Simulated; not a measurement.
# Simulated STM of Zr2CF2 MXene, 2 layers, AB, part 3 of 3

What would an STM show on Zr2CF2 MXene, 2 layers, AB at several biases?

Plane-wave DFT, PBE-D4, built-in PAW (the session's first sound run).

So far. Step 2 (Relaxation): The lattice constant a goes from 3.289 to 3.287 Å.

## 3. Images and spectra (continued)

Level of this step: plane-wave DFT, PBE-D4, built-in PAW; Tersoff-Hamann images.

Table of local density of states 4 A over the top atom by energy, zero at the Fermi level; values in e/(Å³ eV):

```tsv
energy (eV)	mean over the cell	over F (atom 10)	over Zr (atom 9)	over C (atom 8)
-2.90	0	0	0	0
-2.70	0	0	0	0
-2.50	0	0	0	0
-2.30	0	0	0	0
-1.90	7.3e-9	1.0e-8	4.2e-9	8.0e-9
-1.70	1.7e-8	2.4e-8	9.9e-9	1.9e-8
-1.50	3.4e-8	4.7e-8	2.2e-8	3.5e-8
-1.30	3.5e-8	4.6e-8	2.7e-8	3.4e-8
-1.10	3.4e-8	4.7e-8	2.4e-8	3.3e-8
-0.90	5.5e-8	7.2e-8	4.2e-8	5.1e-8
-0.50	8.4e-8	1.1e-7	6.6e-8	7.5e-8
-0.30	2.8e-8	4.0e-8	2.0e-8	2.5e-8
-0.10	6.3e-8	8.0e-8	5.6e-8	5.4e-8
0.10	8.3e-8	1.1e-7	6.4e-8	7.5e-8
0.30	1.8e-7	2.2e-7	1.6e-7	1.7e-7
0.50	3.9e-7	4.9e-7	3.3e-7	3.6e-7
0.90	7.2e-7	8.6e-7	6.5e-7	6.7e-7
1.10	5.4e-7	6.4e-7	4.9e-7	5.0e-7
1.30	7.6e-7	9.2e-7	6.7e-7	7.1e-7
1.50	1.1e-6	1.2e-6	9.8e-7	1.0e-6
1.70	5.7e-6	5.9e-6	5.7e-6	5.6e-6
1.90	1.8e-5	1.8e-5	1.8e-5	1.8e-5
2.30	8.9e-5	8.9e-5	9.1e-5	8.7e-5
2.50	1.5e-4	1.5e-4	1.5e-4	1.5e-4
2.70	1.7e-4	1.7e-4	1.7e-4	1.7e-4
2.90	3.2e-4	3.2e-4	3.2e-4	3.2e-4
```

States from 0 to 1 eV. The planar mean of the window's density by height over the top atom:

```tsv
height over the top atom (Å)	planar mean of the window's density (e/Å³)
1.50	9.7e-5
1.75	5.2e-5
2.00	2.9e-5
2.25	1.6e-5
2.50	9.3e-6
2.75	5.4e-6
3.00	3.1e-6
3.25	1.8e-6
3.50	1.1e-6
3.75	6.3e-7
4.00	3.7e-7
4.25	2.2e-7
4.50	1.3e-7
4.75	8.0e-8
5.00	4.8e-8
5.25	2.9e-8
5.50	1.7e-8
5.75	1.0e-8
6.00	6.4e-9
6.25	3.9e-9
6.50	2.3e-9
6.75	1.4e-9
```

Projected DOS per atom over height of the atomic layer and energy from the Fermi level. Layers: F Zr C Zr F F Zr C Zr F from below.

Ten even steps from '0' (0.00 states/eV) to '9' (2.86 states/eV), each cell a mean:
```
0606006060
0717007170
0808008080
0919009190
0505005050
0101001010
0101001010
0101001010
0202002020
0101001010
0101001010
0101001010
0101001010
0101001010
0000000000
0000000000
0000000000
0252002520
0393003930
0252002520
0141001410
0000000000
```
Columns: height of the atomic layer (Å) from 8.5 to 21.7 (not evenly spaced); rows upwards: energy from the Fermi level (eV) from -4.97 to 3.78.

Band density in the ca plane at fractional y = 0.667, with atoms of F and Zr and C within 0.2 Å of it.

Values in units of 1e-2 Å⁻³, 5 rows by 16 columns, each cell a mean:
```
1.5 2.0 0.9 0.1 0.0 0.1 0.3 3.5 3.0 4.1 1.4 0.2 0.0 0.0 0.0 0.0
1.8 2.9 1.6 0.1 0.0 0.0 0.6 2.9 2.1 2.8 1.8 0.2 0.0 0.0 0.0 0.0
2.5 4.9 3.4 0.3 0.0 0.0 0.7 1.8 2.1 1.6 1.7 0.2 0.0 0.0 0.0 0.0
2.7 4.7 4.0 0.4 0.0 0.0 0.8 1.7 2.3 1.4 1.6 0.2 0.0 0.0 0.0 0.0
2.1 4.0 2.2 0.2 0.0 0.0 0.7 2.5 1.8 2.0 1.9 0.2 0.0 0.0 0.0 0.0
```
Columns run along c (16.0 Å, from fractional 0.35 to 0.88 of the cell), rows up along a (3.3 Å). Atoms in or near the plane, at fractional coordinates: Zr at (0.41, 0.33), C at (0.63, 0.33).

Band density in the ca plane at fractional y = 0.667, with atoms of F and Zr and C within 0.2 Å of it.

Values in units of 1e-2 Å⁻³, 5 rows by 16 columns, each cell a mean:
```
0.0 0.0 0.0 0.0 0.0 0.1 1.4 5.4 2.2 2.7 1.8 0.1 0.0 0.1 0.4 3.5
0.0 0.0 0.0 0.0 0.0 0.1 0.8 4.1 2.8 3.6 3.0 0.3 0.0 0.0 0.5 3.5
0.0 0.0 0.0 0.0 0.0 0.9 2.7 1.9 3.5 6.1 5.9 0.9 0.0 0.0 0.6 2.6
0.0 0.0 0.0 0.0 0.0 1.8 5.4 1.5 3.7 6.3 6.5 1.2 0.0 0.0 0.7 2.4
0.0 0.0 0.0 0.0 0.0 0.2 0.6 3.0 3.2 4.8 4.2 0.4 0.0 0.0 0.5 3.3
```
Columns run along c (16.0 Å, from fractional 0.08 to 0.61 of the cell), rows up along a (3.3 Å). Atoms in or near the plane, at fractional coordinates: F at (0.28, 0.33), Zr at (0.41, 0.33).

Band density in the ca plane at fractional y = 0.667, with atoms of F and Zr and C within 0.2 Å of it.

Ten steps, logarithmic in the rise over the least value, from '0' (0.00 Å⁻³) to '9' (0.13 Å⁻³), each cell a mean:
```
00000000000000002468886677776531100001233478
00000000000000002468976667776531000001233369
00000000000000002357887777787542100000124578
00000000000000123335787777898753200000124677
00000000000000257753677788899864210000135677
00000000000001369972577889889975310000135676
00000000000001368972577788889975310000135676
00000000000000135534677778898764210000125677
00000000000000012346787777888643100000124678
```
Columns run along c (16.0 Å, from fractional 0.08 to 0.61 of the cell), rows up along a (3.3 Å). Atoms in or near the plane, at fractional coordinates: F at (0.28, 0.33), Zr at (0.41, 0.33).

By hand: a state at energy E under a flat barrier decays with κ = 0.512 √(barrier in eV) Å⁻¹. For the window at +1 V the mean barrier is 3.96 − (+0.50) = 3.46 eV, so κ = 0.95 Å⁻¹ for states at the zone centre; the fit gives 1.04 Å⁻¹. It is larger, as for states with momentum along the surface, which decay faster.

Over the biases and setpoints the corrugation runs from 0.011 to 0.42 Å.

## 4. Varying the input

A run with a changed input: it repeats the earlier run that gave the images with kpoints.mp_grid.grid from [24, 24, 1] to [5, 5, 1]; its output block differs too.

Contents of input.yaml:

```yaml
crystal:
  lattice:
    - [3.2867391482, 0.0, 0.0]
    - [-1.6433695741, 2.8463995979, 0.0]
    - [0.0, 0.0, 30.2449693804]
  atoms:
    - { symbol: F, position: [0.3333333333, 0.6666666667, 0.2810384726] }
    - { symbol: Zr, position: [0.6666666667, 0.3333333333, 0.3251618679] }
    - { symbol: C, position: [0.0, 0.0, 0.3658453354] }
    - { symbol: Zr, position: [0.3333333333, 0.6666666667, 0.4065582116] }
    - { symbol: F, position: [0.6666666667, 0.3333333333, 0.4506051451] }
    - { symbol: F, position: [0.6666666667, 0.3333333333, 0.5493948549] }
    - { symbol: Zr, position: [0.0, 0.0, 0.5934417884] }
    - { symbol: C, position: [0.3333333333, 0.6666666667, 0.6341546646] }
    - { symbol: Zr, position: [0.6666666667, 0.3333333333, 0.6748381321] }
    - { symbol: F, position: [0.0, 0.0, 0.7189615274] }
kpoints:
  mp_grid: { grid: [5, 5, 1] }
hamiltonian:
  xc: pbe
  dispersion: d4
scf:
  occupations: { method: fermi_dirac, width: 0.05 }
  convergence: { dr2_threshold: 1.0e-09 }
  n_extra_bands: 18
efield:
  axis: 3
  dipole_correction: true
  ramp_position: 0.97
  ramp_width: 0.06
output:
  band_densities: [{ e_range: [-1.5, 0] }, { e_range: [0, 1.5] }]
  write_potential: true
  write_density: true
  volumetric_format: npy
basis:
  ecutwfc: "600 eV"
```

Command:

```
> dft run input.yaml --threads 2 --pin off --max-ram 3072MiB --backend cpu --events-out ev --progress --plain --runs-dir out
```

Numbers of over 12 decimals in the logs are rounded to 6 here.

What it wrote:

```text
[...]
Crystal: 10 atoms, lattice volume = 282.953 Å³
Basis set: ecut = 600 eV, 9553 PW (Γ)
Bands: 60, of which v1, the nominal top of the filled ones, is band 42 counted from 1 (41 counted from 0)
Symmetry: 6 space group operations
k-points: 5 of 25 (time reversal used)
[...]
SCF iter   1: F=—  HF=-20483.584607 eV  |F-HF|=—  |Δ(HF+E_count)|=         —  Δρ=5.28e-3  dr2=1.08e-1  ethr=1.77e-3  p=0.000 e·Å  D=2.94e-13 V/Å  ΔV_dip=-0.00 eV  dr2_dipole=1.17e-7  V_vac-E_F(+/−)=3.93/3.93 eV  ⟨swp⟩=5.8  Hψ=1227  notcnv=0  defer=17
[...]
SCF iter  10: F=-20483.574125 eV  HF=-20483.574125 eV  |F-HF|=4.37e-11  |Δ(HF+E_count)|=  3.31e-10  Δρ=1.17e-7  dr2=9.93e-11  ethr=1.19e-12  p=-0.000 e·Å  D=-1.75e-8 V/Å  ΔV_dip=0.00 eV  dr2_dipole=6.73e-14  V_vac-E_F(+/−)=4.18/4.18 eV  ⟨swp⟩=13.8  Hψ=1099  notcnv=0
SCF 1 converged in 10 iterations: F = -20483.574125 eV  dr2 = 9.93e-11
[...]
SCF converged after 10 iterations
Free energy (F): -20483.574125 eV
[...]
Internal energy: -20483.541785 eV  (E = F + TS)
E sigma→0 (E₀):  -20483.557955 eV
Entropy (-TS):   -0.032340 eV (-3.234 meV/atom)
Fermi energy:    3.852162 eV
Dipole field:    D = 0.000000 V/Å  (p = 0.000000 e·Å, saw-weighted, corrected)
Work function:   Φ+ = 4.1766 eV   Φ− = 4.1766 eV
[...]
--- Band table (eV; the first three rows and the last of 5) ---
  k-point 0: bands = [... 38 lower, 0.9998, 0.9998, 4.2327, 4.2327, 4.2327, 4.2327, 4.4583, 4.4687, ... 14 higher]
  k-point 1: bands = [... 38 lower, 0.9539, 0.9560, 3.1723, 3.1771, 4.8908, 4.9094, 5.0375, 5.0382, ... 14 higher]
  k-point 2: bands = [... 38 lower, 1.0162, 1.0179, 2.0588, 2.0671, 6.2392, 6.3015, 6.3834, 6.4100, ... 14 higher]
  k-point 4: bands = [... 38 lower, 0.6802, 0.6824, 3.3480, 3.3551, 5.5966, 5.6064, 6.3153, 6.3372, ... 14 higher]
--- Band densities, each state counted as filled ---
  window                                       electrons  max residual (eV)  cut levels
  e_range: [-1.5, 0]                            2.880000             2.7e-6           0
  e_range: [0, 1.5]                             3.360000             7.5e-5           0
```

Wall time 19 s (2 threads of Arm Neoverse N1, shared host); peak memory 0.72 GiB.

```tsv
quantity	this run	earlier run	difference
work function, upper face (eV)	4.177	3.960	0.22
decay constant at -1.5 V (Å⁻¹)	1.324	1.309	0.016
corrugation at -1.5 V, setpoint from 3 Å (Å)	0.4859	0.3680	0.12
decay constant at +1.5 V (Å⁻¹)	0.9838	1.027	-0.043
corrugation at +1.5 V, setpoint from 3 Å (Å)	0.2611	0.3940	-0.13
```

What moves beyond 0.01 in its unit (for the dipole 0.5 % and 5e-5 e·Å, for corrugations under 0.1 Å a tenth of their size): work function, upper face (+0.217 eV), corrugation at +1.5 V, setpoint from 3 Å (-0.133 Å), corrugation at -1.5 V, setpoint from 3 Å (+0.118 Å), decay constant at +1.5 V (-0.0427 Å⁻¹) and decay constant at -1.5 V (+0.0155 Å⁻¹).

The change shows in the results, which are not taken further.

## 5. Varying the input: efield.amplitude = 0.02

Another changed input: it repeats the earlier run that gave the images with efield.amplitude to 0.02; its output block differs too.

input.yaml: that of step 4 with these lines changed.

```diff
@@ -17,3 +17,3 @@
 kpoints:
-  mp_grid: { grid: [5, 5, 1] }
+  mp_grid: { grid: [24, 24, 1] }
 hamiltonian:
@@ -30,2 +30,3 @@
   ramp_width: 0.06
+  amplitude: 0.02
 output:
```

What it wrote:

```text
[...]
Crystal: 10 atoms, lattice volume = 282.953 Å³
Basis set: ecut = 600 eV, 9553 PW (Γ)
Bands: 60, of which v1, the nominal top of the filled ones, is band 42 counted from 1 (41 counted from 0)
Symmetry: 6 space group operations
k-points: 61 of 576 (time reversal used)
[...]
SCF iter   1: F=—  HF=-20494.058159 eV  |F-HF|=—  |Δ(HF+E_count)|=         —  Δρ=8.80e-2  dr2=4.08e1  ethr=3.10e-3  p=0.015 e·Å  D=9.75e-3 V/Å  ΔV_dip=-0.29 eV  dr2_dipole=3.38e-5  V_vac-E_F(+/−)=7.72/7.46 eV  ⟨swp⟩=7.7  Hψ=15571  notcnv=0  defer=287
[...]
SCF iter  12: F=-20483.631560 eV  HF=-20483.631560 eV  |F-HF|=1.13e-10  |Δ(HF+E_count)|=  1.46e-10  Δρ=4.65e-7  dr2=3.68e-10  ethr=1.19e-12  p=0.014 e·Å  D=8.88e-3 V/Å  ΔV_dip=-0.27 eV  dr2_dipole=2.08e-13  V_vac-E_F(+/−)=4.10/3.81 eV  ⟨swp⟩=15.5  Hψ=17716  notcnv=0
SCF 1 converged in 12 iterations: F = -20483.631560 eV  dr2 = 3.68e-10
[...]
SCF converged after 12 iterations
Free energy (F): -20483.631560 eV
[...]
Internal energy: -20483.610565 eV  (E = F + TS)
E sigma→0 (E₀):  -20483.621063 eV
Entropy (-TS):   -0.020995 eV (-2.099 meV/atom)
Fermi energy:    4.069028 eV
Dipole field:    D = 0.008876 V/Å  (p = 0.013880 e·Å, saw-weighted, corrected)
Work function:   not extracted (applied field tilts the vacuum); planar V_es + V_field profile in the machine report
[...]
--- Band table (eV; the first three rows and the last of 61) ---
  k-point 0: bands = [... 38 lower, 0.9726, 0.9726, 4.2235, 4.2235, 4.2246, 4.2246, 4.4582, 4.4687, ... 14 higher]
  k-point 1: bands = [... 38 lower, 0.9644, 0.9682, 4.1559, 4.1577, 4.2608, 4.2619, 4.4713, 4.4814, ... 14 higher]
  k-point 2: bands = [... 38 lower, 0.9533, 0.9568, 3.9667, 3.9699, 4.3713, 4.3725, 4.5248, 4.5346, ... 14 higher]
  k-point 60: bands = [... 38 lower, 0.6614, 0.6623, 4.4647, 4.4668, 5.2582, 5.2732, 5.2747, 5.3000, ... 14 higher]
--- Band densities, each state counted as filled ---
  window                                       electrons  max residual (eV)  cut levels
  e_range: [-1.5, 0]                            3.125000             6.4e-6           0
  e_range: [0, 1.5]                             3.687500             4.9e-4           0
```

Run time: 4.4 min. Hardware: 2 threads; peak memory 2 GiB.

This step gave:

```yaml
energy_at_zero_smearing: -20483.6211 eV
dipole_along_the_normal: 0.01388 e·Å
decay_constant_at_minus_1p5_v: 1.320 Å⁻¹
decay_constant_at_plus_1p5_v: 1.039 Å⁻¹
```

Tip height over the top atom over a1 and a2. Constant current at the density 1.130e-06 e/Å^3, sample bias -1.5 V.

Ten even steps from '0' (2.82 Å) to '9' (3.19 Å):
```
999987765432111234567789999
999887654322112234567889999
998876543321112334567889999
888765543211112345567888999
877655432211122345567788888
776554322111122345567777877
665443221111122344566677776
554332211111122334556666666
443322111011122334455555555
332211111111112233444444444
222111111111112223333333333
211111111111111222222222222
111112222211111111122221111
112222222222111111111111111
222333333322211110000001111
233344443332211100000001112
344455544433211000000001123
455555555443211000000011234
566666665543221000000122345
677777766543221000001223456
778887766543221000012234566
888888776543221000122345677
899988776543211111123456778
999998876543211111234567889
999998776543211112345677899
999998766543211123456678999
999988765432211223456788999
```
Columns: a1 from 0 to 0.963; rows upwards: a2 from 0 to 0.963.

Tip height over the top atom over a1 and a2. Constant current at the density 5.432e-06 e/Å^3, sample bias +1.5 V.

Ten even steps from '0' (2.78 Å) to '9' (3.17 Å):
```
999988765543333345567889999
999887765443333445677889999
998877655433333455677889999
988776654433334456677889999
887766544333334456677888888
777665443333334456677788888
766554433333334455667777777
655544333333334455566666666
554443333333334445555666655
444333333333333444455555554
333333333333333334444444444
333333333333333333333333333
333333333333333322222222223
333344444433332222111112222
334444444443332211111111223
344555555443322110000011223
455566655544322100000012234
556666665544321100000112344
667777766554321100001123455
777777776554321100011234556
788888776654321100112345667
888888876654321111123456678
999998876654322112234566788
999998876654322222345667889
999998876554322223455678899
999998876544332334456788999
999998776543333334567789999
```
Columns: a1 from 0 to 0.963; rows upwards: a2 from 0 to 0.963.

```tsv
quantity	this run	earlier run	difference
dipole along the normal (e·Å)	0.01388	-8.47e-7	0.014
decay constant at -1.5 V (Å⁻¹)	1.320	1.309	0.011
corrugation at -1.5 V, setpoint from 3 Å (Å)	0.3677	0.3680	-2.6e-4
decay constant at +1.5 V (Å⁻¹)	1.039	1.027	0.012
corrugation at +1.5 V, setpoint from 3 Å (Å)	0.3946	0.3940	6.3e-4
```

The applied field differs between the two, so the dipoles differ in any case.

Besides the dipole, what moves beyond 0.01 in its unit (for the dipole 0.5 % and 5e-5 e·Å, for corrugations under 0.1 Å a tenth of their size): decay constant at +1.5 V (+0.0124 Å⁻¹) and decay constant at -1.5 V (+0.011 Å⁻¹).

## 6. Results

* work function: 3.96 eV
* filled states, sample bias -1 V, setpoint the mean density at 3 Å: corrugation 0.36 Å, highest over F
* filled states, sample bias -1 V, setpoint the mean density at 4.5 Å: corrugation 0.13 Å, highest over F
* filled states, sample bias -1.5 V, setpoint the mean density at 3 Å: corrugation 0.37 Å, highest over F
* filled states, sample bias -1.5 V, setpoint the mean density at 4.5 Å: corrugation 0.14 Å, highest over F
* filled states, sample bias -2.5 V, setpoint the mean density at 3 Å: corrugation 0.36 Å, highest over F
* filled states, sample bias -2.5 V, setpoint the mean density at 4.5 Å: corrugation 0.15 Å, highest over F
* empty states, sample bias +1 V, setpoint the mean density at 3 Å: corrugation 0.42 Å, highest over F
* empty states, sample bias +1 V, setpoint the mean density at 4.5 Å: corrugation 0.090 Å, highest over F
* empty states, sample bias +1.5 V, setpoint the mean density at 3 Å: corrugation 0.39 Å, highest over F
* empty states, sample bias +1.5 V, setpoint the mean density at 4.5 Å: corrugation 0.091 Å, highest over F
* empty states, sample bias +2.5 V, setpoint the mean density at 3 Å: corrugation 0.017 Å, highest over Zr
* empty states, sample bias +2.5 V, setpoint the mean density at 4.5 Å: corrugation 0.011 Å, highest over Zr

In words: The bright spots lie over F in the filled states and over F or, by bias and height, over Zr in the empty states, with corrugations from 0.011 to 0.42 Å. Between 3 and 5 Å the density falls as exp(−2κz) with κ from 0.74 to 1.33 Å⁻¹, so the current drops by a factor of 4.4 to 14 per ångström. The Tersoff-Hamann model takes an s-wave tip and leaves out forces between tip and sample. The main runs have no spin polarisation; a magnetic state could lie lower and would change these results. Spin-orbit coupling is left out. The MXene's terminations sit over the metal atoms of its far layer; the site over carbon or nitrogen, which some compounds prefer, was not run.

[Logs are printed without paths, hosts, clocks, repeated set-up lines and the standing remarks that a program may print on its own settings, such as how far it seeks lower states.]

[Hosts, paths, dates, database ids (printed as entryN), source tags and the programs' standing remarks are cut or masked in the printed files.]
